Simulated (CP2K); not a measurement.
# Near-edge X-ray absorption of methanesulfonic acid by TDDFT

Wanted: line positions and strengths at the C K edge of methanesulfonic acid.

Main program and level: CP2K 2026.2; linear-response TDDFT with core-valence separation, all-electron GAPW.

**1. Starting point**

Bond lengths: C1–S2 1.778 Å, S2–O3 1.614 Å, S2–O4 1.443 Å, S2–O5 1.445 Å, C1–H6 1.092 Å, C1–H7 1.092 Å, C1–H8 1.092 Å, O3–H9 0.982 Å. Angles: C1–S2–O3 98.0°, C1–S2–O4 109.7°, C1–S2–O5 109.5°, O3–S2–O4 108.2°, O3–S2–O5 105.8°, O4–S2–O5 122.7°, S2–C1–H6 108.9°, S2–C1–H7 108.0°, S2–C1–H8 108.8°, H6–C1–H7 110.1°, H6–C1–H8 110.9°, H7–C1–H8 110.1°, S2–O3–H9 107.8°.

**2. Relaxing the start structure**

The start structure is a rough guess, built from the bonding pattern.

run.inp

```
&GLOBAL
  PROJECT mol
  RUN_TYPE GEO_OPT
  PRINT_LEVEL LOW
  PREFERRED_DIAG_LIBRARY SCALAPACK
&END GLOBAL
&MOTION
  &GEO_OPT
    OPTIMIZER BFGS
    MAX_ITER 60
    MAX_FORCE 6.0E-4
    MAX_DR 6.0E-3
    RMS_DR 3.0E-3
  &END GEO_OPT
&END MOTION
&FORCE_EVAL
  &DFT
    BASIS_SET_FILE_NAME BASIS_MOLOPT_UZH
    POTENTIAL_FILE_NAME POTENTIAL_UZH
    CHARGE 0
    &MGRID
      CUTOFF 320
      REL_CUTOFF 40
    &END MGRID
    &SCF
      EPS_SCF 1.0E-6
      MAX_SCF 60
    &END SCF
    &XC
      &XC_FUNCTIONAL PBE
      &END XC_FUNCTIONAL
    &END XC
  &END DFT
  &SUBSYS
    &CELL
      ABC 11 11 11
      PERIODIC XYZ
    &END CELL
    &TOPOLOGY
      &CENTER_COORDINATES
      &END CENTER_COORDINATES
    &END TOPOLOGY
    &COORD
      C     1.122000   -0.037600   -0.128000
      S    -0.560000    0.445700    0.184500
      O    -1.289700   -0.763900   -0.596500
      O    -0.850800    1.674500   -0.514600
      O    -0.866500    0.251700    1.583200
      H     1.286400   -1.033300    0.287900
      H     1.777600    0.685500    0.361300
      H     1.295800   -0.031200   -1.205600
      H    -1.914900   -1.191400    0.027900
    &END COORD
    &KIND C
      BASIS_SET TZV2P-MOLOPT-PBE-GTH-q4
      POTENTIAL GTH-PBE-q4
    &END KIND
    &KIND S
      BASIS_SET TZV2P-MOLOPT-PBE-GTH-q6
      POTENTIAL GTH-PBE-q6
    &END KIND
    &KIND O
      BASIS_SET TZV2P-MOLOPT-PBE-GTH-q6
      POTENTIAL GTH-PBE-q6
    &END KIND
    &KIND H
      BASIS_SET TZV2P-MOLOPT-PBE-GTH-q1
      POTENTIAL GTH-PBE-q1
    &END KIND
  &END SUBSYS
&END FORCE_EVAL
```

The run is started by

```bash
OMP_NUM_THREADS=2 cp2k.psmp -i run.inp -o run.out
```

Numbers of over 12 decimals in the logs are rounded to 6 here.

The log of the run:

```text
 [... set-up and first SCF ...]
    16 DIIS/Diag.  0.29E-05    0.7     0.00000088       -66.3557694786 -6.11E-12
  *** SCF run converged in    16 steps ***
  Electronic density on regular grids:        -32.0000000425       -0.0000000425
  Core density on regular grids:               31.9999999984       -0.0000000016
  Total charge density on r-space grids:       -0.0000000441
  Total charge density g-space grids:          -0.0000000441
  Overlap energy of the core charge distribution:               1.46504e-06
[...]
Total charge density on r-space grids:        0.0000002615
  Total charge density g-space grids:           0.0000002615
  Overlap energy of the core charge distribution:               1.40344e-06
  Self energy of the core charge distribution:               -167.754867
  Core Hamiltonian energy:                                     47.466379
  Hartree energy:                                              70.023470
  Exchange-correlation energy:                                -16.092887
  Total energy:                                               -66.357903
 ENERGY| Total FORCE_EVAL ( QS ) energy [hartree]            -66.357903
```

It took 3.4 min on 2 threads of Arm Neoverse V2, shared host; peak memory 0.75 GiB; 5.6 min of CPU time.

The optimisation converged. Bond lengths (Å): C1–S2 1.782, S2–O3 1.626, S2–O4 1.438, S2–O5 1.446, C–H 1.095, O–H 0.978.

**3. C K edge, PBEh(45%), aug-cc-pVDZ**

One atom of each bonding pattern is excited: C1 (bonded to S and 3 H).

run.inp

```
&GLOBAL
  PROJECT mol
  RUN_TYPE ENERGY
  PRINT_LEVEL LOW
  PREFERRED_DIAG_LIBRARY SCALAPACK
&END GLOBAL
&FORCE_EVAL
  &DFT
    BASIS_SET_FILE_NAME EMSL_BASIS_SETS
    POTENTIAL_FILE_NAME POTENTIAL
    AUTO_BASIS RI_XAS MEDIUM
    CHARGE 0
    &MGRID
      CUTOFF 300
      REL_CUTOFF 50
      NGRIDS 5
    &END MGRID
    &QS
      METHOD GAPW
    &END QS
    &POISSON
      PERIODIC NONE
      PSOLVER WAVELET
    &END POISSON
    &SCF
      SCF_GUESS ATOMIC
      EPS_SCF 1.0E-07
      MAX_SCF 60
    &END SCF
    &XC
      &XC_FUNCTIONAL
        &HYB_GGA_XC_PBEH
          _BETA 0.45
        &END HYB_GGA_XC_PBEH
      &END XC_FUNCTIONAL
      &HF
        FRACTION 0.45
        &MEMORY
          MAX_MEMORY 3600
        &END MEMORY
      &END HF
    &END XC
    &XAS_TDP
      &DONOR_STATES
        DEFINE_EXCITED BY_INDEX
        ATOM_LIST 1
        STATE_TYPES 1s
        N_SEARCH 9
        LOCALIZE
      &END DONOR_STATES
      TAMM_DANCOFF T
      N_EXCITED 30
      GRID C 150 200
      &KERNEL
        RI_REGION 3
        &XC_FUNCTIONAL
          &HYB_GGA_XC_PBEH
            _BETA 0.45
          &END HYB_GGA_XC_PBEH
        &END XC_FUNCTIONAL
        &EXACT_EXCHANGE
          FRACTION 0.45
        &END EXACT_EXCHANGE
      &END KERNEL
    &END XAS_TDP
    &LOCALIZE
    &END LOCALIZE
  &END DFT
  &SUBSYS
    &CELL
      ABC 12 12 12
      PERIODIC NONE
    &END CELL
    &TOPOLOGY
      &CENTER_COORDINATES
      &END CENTER_COORDINATES
    &END TOPOLOGY
    &COORD
      C     1.113741   -0.039577   -0.101404
      S    -0.578796    0.453008    0.160758
      O    -1.373681   -0.711862   -0.648086
      O    -0.820030    1.677823   -0.553162
      O    -0.912222    0.302480    1.559749
      H     1.278807   -1.016076    0.365647
      H     1.742341    0.723787    0.371774
      H     1.303161   -0.076948   -1.179397
      H    -1.753321   -1.312636    0.024120
    &END COORD
    &KIND C
      BASIS_SET aug-cc-pVDZ
      POTENTIAL ALL
    &END KIND
    &KIND S
      BASIS_SET aug-cc-pVDZ
      POTENTIAL ALL
    &END KIND
    &KIND O
      BASIS_SET aug-cc-pVDZ
      POTENTIAL ALL
    &END KIND
    &KIND H
      BASIS_SET aug-cc-pVDZ
      POTENTIAL ALL
    &END KIND
  &END SUBSYS
&END FORCE_EVAL
```

The log of the run:

```text
[banner, memory and clock lines left out]
 [... set-up lines ...]
 [... banner ...]
 TOTAL NUMBERS AND MAXIMUM NUMBERS
  Total number of            - Atomic kinds:                                   4
                             - Atoms:                                          9
                             - Shell sets:                                    60
                             - Shells:                                        67
                             - Primitive Cartesian functions:                120
                             - Cartesian basis functions:                    165
                             - Spherical basis functions:                    155
  Maximum angular momentum of the orbital basis functions:                     2
 SCF PARAMETERS         Density guess:                                    ATOMIC
                        max_scf:                                              60
                        max_scf_history:                                       0
                        max_diis:                                              4
                        eps_scf:                                        1.00E-07
                        eps_scf_history:                                0.00E+00
                        eps_diis:                                       1.00E-01
                        eps_eigval:                                     1.00E-05
                        level_shift [a.u.]:                             0.000000
                        Mixing method:                           DIRECT_P_MIXING
                        No outer SCF
 Extrapolation method: initial_guess
 Number of electrons:                                                         50
 Number of occupied orbitals:                                                 25
 Number of molecular orbitals:                                                25
 Number of orbital functions:                                                155
 Number of independent orbital functions:                                    155
 SCF WAVEFUNCTION OPTIMIZATION
  Step     Update method      Time    Convergence         Total energy    Change
     1 P_Mix/Diag. 0.40E+00   10.5     0.46161991      -665.4820790248 -6.65E+02
     2 P_Mix/Diag. 0.40E+00    2.1     0.26153907      -664.7240480338  7.58E-01
     3 P_Mix/Diag. 0.40E+00    1.9     0.15745997      -664.3614975952  3.63E-01
     4 P_Mix/Diag. 0.40E+00    1.9     0.09337736      -664.1812054706  1.80E-01
     5 DIIS/Diag.  0.60E-02    1.9     0.05253946      -664.0868895683  9.43E-02
     6 DIIS/Diag.  0.23E-02    1.9     0.00246766      -663.9658672644  1.21E-01
     7 DIIS/Diag.  0.11E-02    1.9     0.00116575      -663.9658797119 -1.24E-05
     8 DIIS/Diag.  0.17E-02    1.9     0.00092003      -663.9658776728  2.04E-06
     9 DIIS/Diag.  0.88E-04    1.9     0.00005173      -663.9658812806 -3.61E-06
    10 DIIS/Diag.  0.73E-04    1.9     0.00002823      -663.9658812910 -1.04E-08
    11 DIIS/Diag.  0.31E-04    1.9     0.00000901      -663.9658812931 -2.12E-09
    12 DIIS/Diag.  0.49E-05    1.9     0.00000198      -663.9658812935 -3.51E-10
    13 DIIS/Diag.  0.29E-05    1.9     0.00000121      -663.9658812935 -1.85E-11
    14 DIIS/Diag.  0.14E-05    1.9     0.00000047      -663.9658812935 -3.98E-12
    15 DIIS/Diag.  0.24E-06    1.8     0.00000011      -663.9658812935 -5.68E-13
    16 DIIS/Diag.  0.19E-06    1.9     0.00000009      -663.9658812935  3.41E-13
  *** SCF run converged in    16 steps ***
  Electronic density on regular grids:        -35.6748637011       14.3251362989
  Core density on regular grids:               50.0000000000       -0.0000000000
  Hard and soft densities (Lebedev):         -149.5298535761     -135.2047173963
  Total Rho_soft + Rho1_hard - Rho1_soft      -49.9999998809
  Total charge density (r-space):               0.0000001191
  Total Rho_soft + Rho0_soft (g-space):         0.0000002132
  Overlap energy of the core charge distribution:               4.49745e-06
  Self energy of the core charge distribution:               -425.428495
  Core Hamiltonian energy:                                   -252.775334
  Hartree energy:                                             122.944776
  Exchange-correlation energy:                                -11.383196
  Hartree-Fock Exchange energy:                               -25.381156
  GAPW| Exc from hard and soft atomic rho1:                   -21.347157
  GAPW| local Eh = 1 center integrals:                        -50.595323
  Total energy:                                              -663.965881
  !===========================================================================!
  !                              XAS TDP                                      !
  !    Starting TDDFPT driven X-rays absorption spectroscopy calculations     !
  !===========================================================================!
  # Create and initialize the XAS_TDP environment
 LOCALIZE| The spread relative to a set of orbitals is computed
 LOCALIZE| Orbitals to be localized: Those with index between          1 and        9
 LOCALIZE| Spread defined by the Berry phase operator
 LOCALIZE| Optimal unitary transformation generated by Jacobi algorithm
  XAS_TDP| Reference calculation: Restricted Closed-Shell Kohn-Sham
  XAS_TDP| Tamm-Dancoff Approximation (TDA): On
  XAS_TDP| Transition Dipole Representation: VELOCITY
  XAS_TDP| EPS_PGF_XAS: 1.0E-05 (= EPS_PGF_ORB)
  XAS_TDP| EPS_FILTER: 1.0E-10
  XAS_TDP| Radial Grid(s) Info: Kind,  na,  nr
                                   C, 150, 200
  XAS_TDP| RI Region's Radius:  3.00 Ang
  XAS_TDP| XC Kernel Functional(s) used for the kernel:
 [... set-up lines ...]
  XAS_TDP| Exact Exchange Kernel: Yes
  EXACT_EXCHANGE| Scale: 0.450
  EXACT_EXCHANGE| Potential : Coulomb
  EXACT_EXCHANGE| EPS_SCREENING: 1.0E-08
  XAS_TDP| Overlap matrix occupation:  1.00
  # Localizing core orbitals for better identification
    Spread Functional     sum_in -w_i ln(|z_in|^2)    sum_in w_i(1-|z_in|^2)
                          sum_in w_i(1-|z_in|^2)/n
    Initial Spread (Berry) :                 1.2724723012        1.2688025648
                                             0.1409780628
    Localization by iterative Jacobi rotation
    Localization  for spin   1 converged in   2277 iterations
    Spread Functional     sum_in -w_i ln(|z_in|^2)    sum_in w_i(1-|z_in|^2)
                          sum_in w_i(1-|z_in|^2)/n
    Total Spread (Berry) :                   1.0641293115        1.0618722036
                                             0.1179858004
  # Diagonalize localized MOs wrt the KS matrix in the subspace of each excited
    atom for better donor state identification.
  # Assign the relevant subset of the    9  lowest energy MOs to excited atoms
                    Associated    Associated        Distance to   MO spread (Ang^2)
  Spin  MO index    atom index     atom kind    MO center (Ang)   -w_i ln(|z_ij|^2)
     1         5             1             C          1.760E-05           2.756E-02
  # Integrating the xc kernel on the atomic grids ...
      Excited atom, natoms in RI_REGION:
                 1                    8
  # Computing the RI 3-center Coulomb integrals ...
  # Computing the RI 3-center Exchange integrals for batch    1(/   1) of 1 atoms of kind: C
  # Start of calculations for donor state of type 1s for atom   1 of kind C
    The following localized MO(s) have been associated with the donor state(s)
    based on the overlap with the components of a minimal STO basis:
                                             Spin   MO index     overlap(sum)
                                                1          5          0.99270
    The next best overlap for spin 1 is 0.00000 for MO with index    1
    Mulliken population analysis retricted to the associated MO(s) yields:
                                                  Spin  MO index     charge
                                                     1         5      0.993
    Calculations done:
    First singlet XAS excitation energy (eV):                284.528859
  !===========================================================================!
  !     End of TDDFPT driven X-rays absorption spectroscopy calculations      !
  !===========================================================================!
 ENERGY| Total FORCE_EVAL ( QS ) energy [hartree]           -663.965881
```

Wall time 46 s (2 threads); peak memory 1.5 GiB.

155 basis functions. The leading line of an atom is its first one with 35 % of the strongest within 2.5 eV of its lowest line over the strength cut. The first lines with a strength over 0.0015, states within 0.01 eV together:

```tsv
atom	energy (eV)	states	strength, one atom
C1 (bonded to S and 3 H)	284.53	1	0.0475
	285.51	1	0.0211
	285.60	1	0.0248
	286.16	1	0.0041
	286.60	1	0.0075
	287.55	1	0.0062
	287.78	1	0.0032
```

On this uncorrected scale the thresholds (GW2X ionisation energy less its shift, from the run below) lie at C1 287.5 eV; lines above them are discretised continuum.

Broadened with Gaussians of full width 0.5 eV, alike atoms added (oscillator strength per eV; rows of zeros left out):

```tsv
E (eV)	sum
284.00	0.004
284.25	0.038
284.50	0.088
284.75	0.054
285.00	0.013
285.25	0.032
285.50	0.081
285.75	0.058
286.00	0.017
286.25	0.011
286.50	0.015
286.75	0.011
287.00	0.003
287.25	0.006
287.50	0.015
287.75	0.017
288.00	0.015
288.25	0.034
288.50	0.056
288.75	0.031
289.00	0.008
289.25	0.003
289.50	0.001
289.75	0.001
290.00	0.001
290.25	0.001
290.50	0.001
290.75	0.001
291.00	0.001
291.25	0.004
291.50	0.009
291.75	0.007
292.00	0.002
292.25	0.001
292.50	0.002
292.75	0.009
293.00	0.025
293.25	0.035
293.50	0.025
293.75	0.011
```

**4. GW2X correction, C K edge**

Changed: GW2X switched on. The orbitals of the earlier run with this functional and basis are copied in, so most of the SCF is skipped.

run.inp, as its differences from that of step 3:

```diff
@@ -25,3 +25,3 @@
     &SCF
-      SCF_GUESS ATOMIC
+      SCF_GUESS RESTART
       EPS_SCF 1.0E-07
@@ -64,2 +64,4 @@
       &END KERNEL
+      &GW2X
+      &END GW2X
     &END XAS_TDP
```

The log of the run:

```text
 [... SCF ...]
 Total energy:                                              -663.965881
 [...]
  # Start of calculations for donor state of type 1s for atom   1 of kind C
    The following localized MO(s) have been associated with the donor state(s)
    based on the overlap with the components of a minimal STO basis:
                                             Spin   MO index     overlap(sum)
                                                1          5          0.99270
    The next best overlap for spin 1 is 0.00000 for MO with index    1
    Mulliken population analysis retricted to the associated MO(s) yields:
                                                  Spin  MO index     charge
                                                     1         5      0.993
    - GW2X correction for donor MO with spin  1 and MO index    5:
                             iteration                convergence (eV)
                                     1                       11.459245
                                     2                        1.405909
                                     3                        0.010224
                                     4                        0.000001
      Final GW2X shift for this donor MO (eV):   6.220784
    Calculations done:
    First singlet XAS excitation energy (eV):                290.749644
    Ionization potentials for XPS (GW2X):                    293.702776
  !===========================================================================!
  !     End of TDDFPT driven X-rays absorption spectroscopy calculations      !
  !===========================================================================!
 ENERGY| Total FORCE_EVAL ( QS ) energy [hartree]           -662.256941
```

Run time: 18 s. Hardware: 2 threads; peak memory 1.5 GiB; 29 s of CPU time.

The closing ENERGY line (-662.257 Ha) differs from the SCF total energy (-663.966 Ha); it is printed after the GW2X step and isn't used here.

Against PBEh(45%) in aug-cc-pVDZ, the leading line moves by +6.22 eV, to 290.75 eV.

```tsv
atom	GW2X shift (eV)	core ionisation energy (eV)	leading line (eV)	term value (eV)
C1	6.22	293.70	290.75	2.95
```

**5. Another functional, C K edge**

Changed: functional from PBEh(45%) to BHandHLYP.

run.inp, as its differences from that of step 3:

```diff
@@ -31,8 +31,7 @@
       &XC_FUNCTIONAL
-        &HYB_GGA_XC_PBEH
-          _BETA 0.45
-        &END HYB_GGA_XC_PBEH
+        &HYB_GGA_XC_BHANDHLYP
+        &END HYB_GGA_XC_BHANDHLYP
       &END XC_FUNCTIONAL
       &HF
-        FRACTION 0.45
+        FRACTION 0.5
         &MEMORY
@@ -56,8 +55,7 @@
         &XC_FUNCTIONAL
-          &HYB_GGA_XC_PBEH
-            _BETA 0.45
-          &END HYB_GGA_XC_PBEH
+          &HYB_GGA_XC_BHANDHLYP
+          &END HYB_GGA_XC_BHANDHLYP
         &END XC_FUNCTIONAL
         &EXACT_EXCHANGE
-          FRACTION 0.45
+          FRACTION 0.5
         &END EXACT_EXCHANGE
```

The log of the run:

```text
 [... SCF ...]
 Total energy:                                              -664.203652
 [...]
  # Start of calculations for donor state of type 1s for atom   1 of kind C
    The following localized MO(s) have been associated with the donor state(s)
    based on the overlap with the components of a minimal STO basis:
                                             Spin   MO index     overlap(sum)
                                                1          5          0.99261
    The next best overlap for spin 1 is 0.00000 for MO with index    1
    Mulliken population analysis retricted to the associated MO(s) yields:
                                                  Spin  MO index     charge
                                                     1         5      0.993
    Calculations done:
    First singlet XAS excitation energy (eV):                286.582169
  !===========================================================================!
  !     End of TDDFPT driven X-rays absorption spectroscopy calculations      !
  !===========================================================================!
 ENERGY| Total FORCE_EVAL ( QS ) energy [hartree]           -664.203652
```

The job ended after 48 s (2 threads; peak memory 1.5 GiB; 80 s of CPU time).

Against PBEh(45%) in aug-cc-pVDZ, the leading line moves by +2.05 eV, to 286.58 eV; the strength of C1's goes from 0.0475 to 0.0517. The next line of C1 over the strength cut lies 0.43 eV higher, against 0.98.

(Continued in part 2 of 2.)

[Banner, clock and machine lines of the logs are left out without a mark of their own.]

[Logs are printed without paths, hosts, clocks, repeated set-up lines and the standing remarks that a program may print on its own settings, such as how far it seeks lower states.]

[Hosts, paths, dates, database ids (printed as entryN), source tags and the programs' standing remarks are cut or masked in the printed files.]
